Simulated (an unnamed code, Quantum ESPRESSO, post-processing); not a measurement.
# Y2COF MXene, 1 layer: capacitance across a vacuum gap, part 3 of 5

Wanted: the capacitance of Y2COF MXene, 1 layer by the effective screening medium.

Quantum ESPRESSO 7.5; plane-wave DFT, LDA, GBRV ultrasoft pseudopotentials; geometry by the unnamed code with PAW datasets.

So far. Step 3 (Ground state: charge -0.0314 e): Gauss's law asks for a slope of 180.95 q/A = -0.522 eV/Å in the gap; the run gives -0.522. Step 4 (SCF with pw.x: charge -0.0157 e): The electrode's potential over the Fermi level goes from 3.434 to 4.875 eV, the far face's from 4.849 to 4.849 eV.

### Step 5. Self-consistent run

File q2.in:

```
&control
  prefix = 'q2'
  outdir = './out'
  pseudo_dir = './pseudo'
  calculation = 'scf'
  tprnfor = .true.
/
&system
  ibrav = 0
  nat = 5
  ntyp = 4
  ecutwfc = 40
  ecutrho = 200
  occupations = 'smearing'
  smearing = 'fd'
  degauss = 0.004
  assume_isolated = 'esm'
  esm_bc = 'bc3'
  tot_charge = 0.0
/
&electrons
  conv_thr = 1e-08
  mixing_beta = 0.4
  electron_maxstep = 120
  mixing_mode = 'local-TF'
  startingpot = 'file'
/
ATOMIC_SPECIES
  F   18.9984  f_lda_v1.4.uspp.F.UPF
  Y   88.9058  y_lda_v1.4.uspp.F.UPF
  C   12.0110  c_lda_v1.2.uspp.F.UPF
  O   15.9990  o_lda_v1.2.uspp.F.UPF
CELL_PARAMETERS angstrom
  3.54573382918689 -0.00000000000000 0.00000000000000
  -1.77286691459344 3.07069557113372 -0.00000000000000
  0.00000000000000 -0.00000000000000 21.08373083160000
ATOMIC_POSITIONS crystal
  F   0.333333333333 0.666666666667 -0.025403269634
  Y   0.666666666667 0.333333333333 0.031271440730
  C   -0.000000000000 -0.000000000000 0.094224378411
  Y   0.333333333333 0.666666666667 0.180541712257
  O   0.666666666667 0.333333333333 0.215123012878
K_POINTS automatic
  24 24 1 0 0 0
```

Command:

```console
cp -r out/q1.save out/q2.save
OMP_NUM_THREADS=1 mpirun -n 4 pw.x -nk 4 -in q2.in > q2.out
```

The log of the run:

```text
[banner, memory and clock lines left out]
Program PWSCF v.7.5 starts
[...]
Message from routine setup:
[...]
number of electrons       =        39.00
     number of Kohn-Sham states=           24
     kinetic-energy cutoff     =      40.0000  Ry
     charge density cutoff     =     200.0000  Ry
[...]
number of k points=    61  Fermi-Dirac smearing, width (Ry)=  0.0040
[...]
Dense  grid:    73739 G-vectors     FFT dimensions: (  32,  32, 180)
[...]
The initial density is read from file :
[...]
negative rho (up, down):  4.352E-04 0.000E+00
     Starting wfcs are   38 randomized atomic wfcs
[...]
negative rho (up, down):  3.577E-04 0.000E+00
[...]
estimated scf accuracy    <       0.00799744 Ry
[...]
negative rho (up, down):  3.081E-04 0.000E+00
[...]
estimated scf accuracy    <       0.00542677 Ry
[...]
negative rho (up, down):  4.407E-04 0.000E+00
[...]
estimated scf accuracy    <       0.00144092 Ry
[...]
negative rho (up, down):  3.547E-04 0.000E+00
[...]
estimated scf accuracy    <       0.00141803 Ry
[...]
negative rho (up, down):  3.120E-04 0.000E+00
[...]
estimated scf accuracy    <       0.00029515 Ry
[...]
negative rho (up, down):  2.999E-04 0.000E+00
[...]
estimated scf accuracy    <       0.00023253 Ry
[...]
negative rho (up, down):  2.225E-04 0.000E+00
[...]
estimated scf accuracy    <       0.00010947 Ry
[...]
negative rho (up, down):  2.173E-04 0.000E+00
[...]
estimated scf accuracy    <       0.00003461 Ry
[...]
negative rho (up, down):  2.219E-04 0.000E+00
[...]
estimated scf accuracy    <       0.00000932 Ry
[...]
negative rho (up, down):  2.718E-04 0.000E+00
[...]
estimated scf accuracy    <       0.00003492 Ry
[...]
negative rho (up, down):  3.264E-04 0.000E+00
[...]
estimated scf accuracy    <       0.00002021 Ry
[...]
negative rho (up, down):  3.022E-04 0.000E+00
[...]
estimated scf accuracy    <       0.00000374 Ry
[...]
negative rho (up, down):  3.289E-04 0.000E+00
[...]
estimated scf accuracy    <       0.00000164 Ry
[...]
negative rho (up, down):  3.547E-04 0.000E+00
[...]
estimated scf accuracy    <       0.00000672 Ry
[...]
negative rho (up, down):  3.662E-04 0.000E+00
[...]
estimated scf accuracy    <       0.00000093 Ry
[...]
negative rho (up, down):  3.917E-04 0.000E+00
[...]
estimated scf accuracy    <       0.00000045 Ry
[...]
negative rho (up, down):  4.132E-04 0.000E+00
[...]
estimated scf accuracy    <       0.00000020 Ry
[...]
negative rho (up, down):  4.363E-04 0.000E+00
[...]
estimated scf accuracy    <       0.00000007 Ry
[...]
negative rho (up, down):  4.389E-04 0.000E+00
[...]
estimated scf accuracy    <       0.00000006 Ry
[...]
negative rho (up, down):  4.368E-04 0.000E+00
[...]
estimated scf accuracy    <       0.00000003 Ry
[...]
negative rho (up, down):  4.382E-04 0.000E+00
[...]
estimated scf accuracy    <       0.00000002 Ry
[...]
negative rho (up, down):  4.428E-04 0.000E+00
[...]
the Fermi energy is    -6.3232 ev
!    total energy              =    -278.45651194 Ry
     estimated scf accuracy    <          1.4E-09 Ry
     smearing contrib. (-TS)   =      -0.00305722 Ry
     internal energy E=F+TS    =    -278.45345473 Ry
[...]
one-electron contribution =  -13736.02229856 Ry
     hartree contribution      =    6865.64879101 Ry
     xc contribution           =     -74.56910731 Ry
     ewald contribution        =    6666.48916013 Ry
     convergence has been achieved in  22 iterations
     negative rho (up, down):  4.428E-04 0.000E+00
[...]
Total force =     0.027766     Total SCF correction =     0.000091
[...]
```

This step gave:

| Property | Result |
| --- | --- |
| Fermi energy | -6.323 eV |
| vacuum line at the lower end of the cell, over the Fermi level | 4.850 eV |
| slope of the potential above | -1.06e-6 eV/Å |
| vacuum line at the upper end of the cell, over the Fermi level | 6.323 eV |

The run needed 22 iterations to bring the estimated error under 1e-08 Ry.

The electrode's potential over the Fermi level goes from 4.875 to 6.323 eV, the far face's from 4.849 to 4.850 eV.

### Step 6. SCF with pw.x: charge 0.0157 e

q3.in is the input of step 5 with these lines changed:

```diff
@@ -1,3 +1,3 @@
 &control
-  prefix = 'q2'
+  prefix = 'q3'
   outdir = './out'
@@ -18,3 +18,3 @@
   esm_bc = 'bc3'
-  tot_charge = 0.0
+  tot_charge = 0.0157
 /
```

Command:

```console
cp -r out/q2.save out/q3.save
OMP_NUM_THREADS=1 mpirun -n 4 pw.x -nk 4 -in q3.in > q3.out
```

The log of the run:

```text
[banner, memory and clock lines left out]
Program PWSCF v.7.5 starts
[...]
Message from routine setup:
[...]
number of electrons       =        38.98
     number of Kohn-Sham states=           23
     kinetic-energy cutoff     =      40.0000  Ry
     charge density cutoff     =     200.0000  Ry
[...]
number of k points=    61  Fermi-Dirac smearing, width (Ry)=  0.0040
[...]
Dense  grid:    73739 G-vectors     FFT dimensions: (  32,  32, 180)
[...]
The initial density is read from file :
[...]
negative rho (up, down):  4.427E-04 0.000E+00
     Starting wfcs are   38 randomized atomic wfcs
[...]
negative rho (up, down):  3.716E-04 0.000E+00
[...]
estimated scf accuracy    <       0.00895781 Ry
[...]
negative rho (up, down):  3.526E-04 0.000E+00
[...]
estimated scf accuracy    <       0.00580474 Ry
[...]
negative rho (up, down):  4.771E-04 0.000E+00
[...]
estimated scf accuracy    <       0.00162713 Ry
[...]
negative rho (up, down):  3.286E-04 0.000E+00
[...]
estimated scf accuracy    <       0.00159975 Ry
[...]
negative rho (up, down):  3.330E-04 0.000E+00
[...]
estimated scf accuracy    <       0.00193032 Ry
[...]
negative rho (up, down):  3.050E-04 0.000E+00
[...]
estimated scf accuracy    <       0.00062395 Ry
[...]
negative rho (up, down):  2.991E-04 0.000E+00
[...]
estimated scf accuracy    <       0.00005028 Ry
[...]
negative rho (up, down):  2.997E-04 0.000E+00
[...]
estimated scf accuracy    <       0.00009272 Ry
[...]
negative rho (up, down):  3.139E-04 0.000E+00
[...]
estimated scf accuracy    <       0.00009914 Ry
[...]
negative rho (up, down):  2.333E-04 0.000E+00
[...]
estimated scf accuracy    <       0.00022815 Ry
[...]
negative rho (up, down):  2.230E-04 0.000E+00
[...]
estimated scf accuracy    <       0.00001364 Ry
[...]
negative rho (up, down):  2.601E-04 0.000E+00
[...]
estimated scf accuracy    <       0.00000978 Ry
[...]
negative rho (up, down):  2.772E-04 0.000E+00
[...]
estimated scf accuracy    <       0.00002166 Ry
[...]
negative rho (up, down):  3.459E-04 0.000E+00
[...]
estimated scf accuracy    <       0.00001837 Ry
[...]
negative rho (up, down):  3.891E-04 0.000E+00
[...]
estimated scf accuracy    <       0.00000167 Ry
[...]
negative rho (up, down):  3.718E-04 0.000E+00
[...]
estimated scf accuracy    <       0.00000062 Ry
[...]
negative rho (up, down):  4.022E-04 0.000E+00
[...]
estimated scf accuracy    <       0.00000032 Ry
[...]
negative rho (up, down):  4.228E-04 0.000E+00
[...]
estimated scf accuracy    <       0.00000029 Ry
[...]
negative rho (up, down):  4.266E-04 0.000E+00
[...]
estimated scf accuracy    <       0.00000027 Ry
[...]
negative rho (up, down):  4.396E-04 0.000E+00
[...]
estimated scf accuracy    <       0.00000007 Ry
[...]
negative rho (up, down):  4.402E-04 0.000E+00
[...]
estimated scf accuracy    <       0.00000002 Ry
[...]
negative rho (up, down):  4.391E-04 0.000E+00
[...]
estimated scf accuracy    <       0.00000001 Ry
[...]
negative rho (up, down):  4.493E-04 0.000E+00
[...]
the Fermi energy is    -7.7728 ev
!    total energy              =    -278.44837926 Ry
     estimated scf accuracy    <          7.1E-09 Ry
     smearing contrib. (-TS)   =      -0.00317006 Ry
     internal energy E=F+TS    =    -278.44520920 Ry
[...]
one-electron contribution =  -13731.94676540 Ry
     hartree contribution      =    6861.57144220 Ry
     xc contribution           =     -74.55904614 Ry
     ewald contribution        =    6666.48916013 Ry
     convergence has been achieved in  23 iterations
     negative rho (up, down):  4.493E-04 0.000E+00
[...]
Total force =     0.031465     Total SCF correction =     0.000238
[...]
```

Numbers from this step:

| Item | Value |
| --- | --- |
| Fermi energy | -7.773 eV |
| slope of the potential above | 0.2611 eV/Å |
| vacuum line at the upper end of the cell, over the Fermi level | 7.773 eV |

The electrode's potential over the Fermi level goes from 6.323 to 7.773 eV, the far face's from 4.850 to 4.850 eV.

### Step 7. Ground state: charge 0.0314 e

q4.in is the input of step 6 with these lines changed:

```diff
@@ -1,3 +1,3 @@
 &control
-  prefix = 'q3'
+  prefix = 'q4'
   outdir = './out'
@@ -18,3 +18,3 @@
   esm_bc = 'bc3'
-  tot_charge = 0.0157
+  tot_charge = 0.0314
 /
```

Command:

```console
cp -r out/q3.save out/q4.save
OMP_NUM_THREADS=1 mpirun -n 4 pw.x -nk 4 -in q4.in > q4.out
```

The log of the run:

```text
[banner, memory and clock lines left out]
Program PWSCF v.7.5 starts
[...]
Message from routine setup:
[...]
number of electrons       =        38.97
     number of Kohn-Sham states=           23
     kinetic-energy cutoff     =      40.0000  Ry
     charge density cutoff     =     200.0000  Ry
[...]
number of k points=    61  Fermi-Dirac smearing, width (Ry)=  0.0040
[...]
Dense  grid:    73739 G-vectors     FFT dimensions: (  32,  32, 180)
[...]
The initial density is read from file :
[...]
negative rho (up, down):  4.491E-04 0.000E+00
     Starting wfcs are   38 randomized atomic wfcs
[...]
negative rho (up, down):  3.603E-04 0.000E+00
[...]
estimated scf accuracy    <       0.01031154 Ry
[...]
negative rho (up, down):  2.941E-04 0.000E+00
[...]
estimated scf accuracy    <       0.00616069 Ry
[...]
negative rho (up, down):  4.217E-04 0.000E+00
[...]
estimated scf accuracy    <       0.00178849 Ry
[...]
negative rho (up, down):  3.688E-04 0.000E+00
[...]
estimated scf accuracy    <       0.00196171 Ry
[...]
negative rho (up, down):  3.245E-04 0.000E+00
[...]
estimated scf accuracy    <       0.00031935 Ry
[...]
negative rho (up, down):  3.197E-04 0.000E+00
[...]
estimated scf accuracy    <       0.00126212 Ry
[...]
negative rho (up, down):  2.765E-04 0.000E+00
[...]
estimated scf accuracy    <       0.00066251 Ry
[...]
negative rho (up, down):  2.638E-04 0.000E+00
[...]
estimated scf accuracy    <       0.00023387 Ry
[...]
negative rho (up, down):  2.297E-04 0.000E+00
[...]
estimated scf accuracy    <       0.00009096 Ry
[...]
negative rho (up, down):  2.347E-04 0.000E+00
[...]
estimated scf accuracy    <       0.00008478 Ry
[...]
negative rho (up, down):  2.872E-04 0.000E+00
[...]
estimated scf accuracy    <       0.00005437 Ry
[...]
negative rho (up, down):  3.361E-04 0.000E+00
[...]
estimated scf accuracy    <       0.00004562 Ry
[...]
negative rho (up, down):  3.605E-04 0.000E+00
[...]
estimated scf accuracy    <       0.00000653 Ry
[...]
negative rho (up, down):  3.719E-04 0.000E+00
[...]
estimated scf accuracy    <       0.00000453 Ry
[...]
negative rho (up, down):  3.935E-04 0.000E+00
[...]
estimated scf accuracy    <       0.00000539 Ry
[...]
negative rho (up, down):  4.184E-04 0.000E+00
[...]
estimated scf accuracy    <       0.00000898 Ry
[...]
negative rho (up, down):  4.153E-04 0.000E+00
[...]
estimated scf accuracy    <       0.00005518 Ry
[...]
negative rho (up, down):  3.906E-04 0.000E+00
[...]
estimated scf accuracy    <       0.00004603 Ry
[...]
negative rho (up, down):  3.821E-04 0.000E+00
[...]
estimated scf accuracy    <       0.00004348 Ry
[...]
negative rho (up, down):  3.810E-04 0.000E+00
[...]
estimated scf accuracy    <       0.00002532 Ry
[...]
negative rho (up, down):  3.743E-04 0.000E+00
[...]
estimated scf accuracy    <       0.00001825 Ry
[...]
negative rho (up, down):  3.764E-04 0.000E+00
[...]
estimated scf accuracy    <       0.00002092 Ry
[...]
negative rho (up, down):  3.877E-04 0.000E+00
[...]
estimated scf accuracy    <       0.00002501 Ry
[...]
negative rho (up, down):  4.325E-04 0.000E+00
[...]
estimated scf accuracy    <       0.00002396 Ry
[...]
negative rho (up, down):  4.400E-04 0.000E+00
[...]
estimated scf accuracy    <       0.00000251 Ry
[...]
negative rho (up, down):  4.399E-04 0.000E+00
[...]
estimated scf accuracy    <       0.00000081 Ry
[...]
negative rho (up, down):  4.385E-04 0.000E+00
[...]
estimated scf accuracy    <       0.00000004 Ry
[...]
negative rho (up, down):  4.401E-04 0.000E+00
[...]
estimated scf accuracy    <       0.00000015 Ry
[...]
negative rho (up, down):  4.421E-04 0.000E+00
[...]
estimated scf accuracy    <       0.00000006 Ry
[...]
negative rho (up, down):  4.551E-04 0.000E+00
[...]
the Fermi energy is    -9.2247 ev
!    total energy              =    -278.43857220 Ry
     estimated scf accuracy    <          3.8E-09 Ry
     smearing contrib. (-TS)   =      -0.00329792 Ry
     internal energy E=F+TS    =    -278.43527428 Ry
[...]
one-electron contribution =  -13727.86022386 Ry
     hartree contribution      =    6857.48472549 Ry
     xc contribution           =     -74.54893605 Ry
     ewald contribution        =    6666.48916013 Ry
     convergence has been achieved in  30 iterations
     negative rho (up, down):  4.551E-04 0.000E+00
[...]
Total force =     0.036000     Total SCF correction =     0.000083
[...]
```

Numbers from this step:

```
Fermi energy                                                   : -9.225 eV
vacuum line at the lower end of the cell, over the Fermi level : 4.848 eV
slope of the potential above                                   : 0.5223 eV/Å
vacuum line at the upper end of the cell, over the Fermi level : 9.225 eV
```

The electrode's potential over the Fermi level goes from 7.773 to 9.225 eV, the far face's from 4.850 to 4.848 eV.

### Step 8. Ground state: charge 0.0628 e

q5.in is the input of step 7 with these lines changed:

```diff
@@ -1,3 +1,3 @@
 &control
-  prefix = 'q4'
+  prefix = 'q5'
   outdir = './out'
@@ -18,3 +18,3 @@
   esm_bc = 'bc3'
-  tot_charge = 0.0314
+  tot_charge = 0.0628
 /
```

Command:

```console
cp -r out/q4.save out/q5.save
OMP_NUM_THREADS=1 mpirun -n 4 pw.x -nk 4 -in q5.in > q5.out
```

The log of the run:

```text
[banner, memory and clock lines left out]
Program PWSCF v.7.5 starts
[...]
Message from routine setup:
[...]
number of electrons       =        38.94
     number of Kohn-Sham states=           23
     kinetic-energy cutoff     =      40.0000  Ry
     charge density cutoff     =     200.0000  Ry
[...]
number of k points=    61  Fermi-Dirac smearing, width (Ry)=  0.0040
[...]
Dense  grid:    73739 G-vectors     FFT dimensions: (  32,  32, 180)
[...]
The initial density is read from file :
[...]
negative rho (up, down):  4.547E-04 0.000E+00
     Starting wfcs are   38 randomized atomic wfcs
[...]
negative rho (up, down):  2.745E-04 0.000E+00
[...]
estimated scf accuracy    <       0.11406492 Ry
[...]
negative rho (up, down):  3.144E-04 0.000E+00
[...]
estimated scf accuracy    <       0.02215554 Ry
[...]
negative rho (up, down):  7.446E-04 0.000E+00
[...]
estimated scf accuracy    <       0.01355643 Ry
[...]
negative rho (up, down):  7.788E-04 0.000E+00
[...]
estimated scf accuracy    <       0.00225710 Ry
[...]
negative rho (up, down):  6.655E-04 0.000E+00
[...]
estimated scf accuracy    <       0.00170554 Ry
[...]
negative rho (up, down):  6.832E-04 0.000E+00
[...]
estimated scf accuracy    <       0.00059178 Ry
[...]
negative rho (up, down):  6.638E-04 0.000E+00
[...]
estimated scf accuracy    <       0.00055141 Ry
[...]
negative rho (up, down):  4.093E-04 0.000E+00
[...]
estimated scf accuracy    <       0.00042243 Ry
[...]
negative rho (up, down):  2.921E-04 0.000E+00
[...]
estimated scf accuracy    <       0.00044533 Ry
[...]
negative rho (up, down):  1.771E-04 0.000E+00
[...]
estimated scf accuracy    <       0.00026718 Ry
[...]
negative rho (up, down):  1.696E-04 0.000E+00
[...]
estimated scf accuracy    <       0.00001817 Ry
[...]
negative rho (up, down):  1.745E-04 0.000E+00
[...]
estimated scf accuracy    <       0.00002625 Ry
[...]
negative rho (up, down):  1.816E-04 0.000E+00
[...]
estimated scf accuracy    <       0.00002776 Ry
[...]
negative rho (up, down):  2.599E-04 0.000E+00
[...]
estimated scf accuracy    <       0.00002032 Ry
[...]
negative rho (up, down):  2.772E-04 0.000E+00
[...]
estimated scf accuracy    <       0.00000483 Ry
[...]
negative rho (up, down):  3.092E-04 0.000E+00
[...]
estimated scf accuracy    <       0.00000320 Ry
[...]
negative rho (up, down):  3.895E-04 0.000E+00
[...]
estimated scf accuracy    <       0.00000160 Ry
[...]
negative rho (up, down):  3.907E-04 0.000E+00
[...]
estimated scf accuracy    <       0.00000182 Ry
[...]
negative rho (up, down):  4.216E-04 0.000E+00
[...]
estimated scf accuracy    <       0.00000031 Ry
[...]
negative rho (up, down):  4.398E-04 0.000E+00
[...]
estimated scf accuracy    <       0.00000016 Ry
[...]
negative rho (up, down):  4.587E-04 0.000E+00
[...]
estimated scf accuracy    <       0.00000008 Ry
[...]
negative rho (up, down):  4.518E-04 0.000E+00
[...]
estimated scf accuracy    <       0.00000023 Ry
[...]
negative rho (up, down):  4.542E-04 0.000E+00
[...]
estimated scf accuracy    <       0.00000001 Ry
[...]
negative rho (up, down):  4.650E-04 0.000E+00
[...]
the Fermi energy is   -12.1238 ev
!    total energy              =    -278.41393654 Ry
     estimated scf accuracy    <          7.5E-09 Ry
     smearing contrib. (-TS)   =      -0.00359538 Ry
     internal energy E=F+TS    =    -278.41034116 Ry
[...]
one-electron contribution =  -13719.67725010 Ry
     hartree contribution      =    6849.30564125 Ry
     xc contribution           =     -74.52789244 Ry
     ewald contribution        =    6666.48916013 Ry
     convergence has been achieved in  24 iterations
     negative rho (up, down):  4.650E-04 0.000E+00
[...]
Total force =     0.046516     Total SCF correction =     0.000199
[...]
```

Numbers from this step:

| Property | Result |
| --- | --- |
| Fermi energy | -12.12 eV |
| vacuum line at the lower end of the cell, over the Fermi level | 4.844 eV |
| slope of the potential above | 1.045 eV/Å |
| vacuum line at the upper end of the cell, over the Fermi level | 12.13 eV |

The electrode's potential over the Fermi level goes from 9.225 to 12.125 eV, the far face's from 4.848 to 4.844 eV.

Gauss's law asks for a slope of 180.95 q/A = 1.044 eV/Å in the gap; the run gives 1.045.

Each curve counts from the Fermi level of its own run.

The runs together. Potential energy against z:

```tsv
z (Å)	potential at -0.0314 e (eV)	potential at -0.0157 e (eV)	potential at 0 e (eV)	potential at 0.0157 e (eV)	potential at 0.0314 e (eV)	potential at 0.0628 e (eV)
-10	4.85	4.85	4.85	4.85	4.85	4.84
-9	4.85	4.85	4.85	4.85	4.85	4.84
-8	4.85	4.85	4.85	4.85	4.85	4.84
-7	4.85	4.85	4.85	4.85	4.85	4.84
-6	4.85	4.85	4.85	4.85	4.85	4.84
-5	4.85	4.85	4.85	4.85	4.85	4.84
-4	4.85	4.85	4.85	4.85	4.85	4.84
-3	4.85	4.85	4.85	4.85	4.84	4.84
-2	4.77	4.77	4.77	4.77	4.77	4.77
-1	1.35	1.35	1.35	1.35	1.35	1.35
0	-7.24	-7.24	-7.24	-7.24	-7.24	-7.24
1	-14.5	-14.5	-14.5	-14.5	-14.5	-14.5
2	-4.67	-4.68	-4.68	-4.69	-4.70	-4.71
3	-1.55	-1.53	-1.50	-1.48	-1.46	-1.43
4	-18.3	-18.2	-18.1	-18.1	-18.0	-17.9
5	0.717	0.835	0.953	1.07	1.18	1.38
6	5.57	5.84	6.13	6.41	6.69	7.24
7	5.27	5.79	6.31	6.84	7.37	8.42
8	4.76	5.54	6.32	7.11	7.90	9.47
9	4.24	5.28	6.32	7.37	8.42	10.5
10	3.72	5.02	6.32	7.63	8.94	11.6
```

### Step 9. Potential against charge, and the capacitance

This step gave:

| Property | Result |
| --- | --- |
| mean capacitance (straight-line fit) | 1.594 μF/cm² |
| effective gap ε₀/C | 5.554 Å |

The electrode's potential less the Fermi level by charge of the slab:

```tsv
charge of the slab (1e13 e/cm²)	electrode's potential less the Fermi level (eV)
-2.88	3.43
-1.44	4.88
0.00	6.32
1.44	7.77
2.88	9.23
5.77	12.1
```

Table of differential capacitance by charge of the slab:

```tsv
charge of the slab (1e13 e/cm²)	differential capacitance (μF/cm²)
-2.16	1.60
-0.72	1.60
0.72	1.59
2.16	1.59
4.33	1.59
```

(Part 3 of 5 ends here.)

[Logs are printed without paths, hosts, clocks, repeated set-up lines and the standing remarks that a program may print on its own settings, such as how far it seeks lower states.]

[Hosts, paths, dates, database ids (printed as entryN), source tags and the programs' standing remarks are cut or masked in the printed files.]

[Maps of the electrostatic potential energy from the unnamed code leave out the sawtooth potential of an applied field or a dipole correction, so their vacuum need not be flat; planar profiles and work functions include it.]
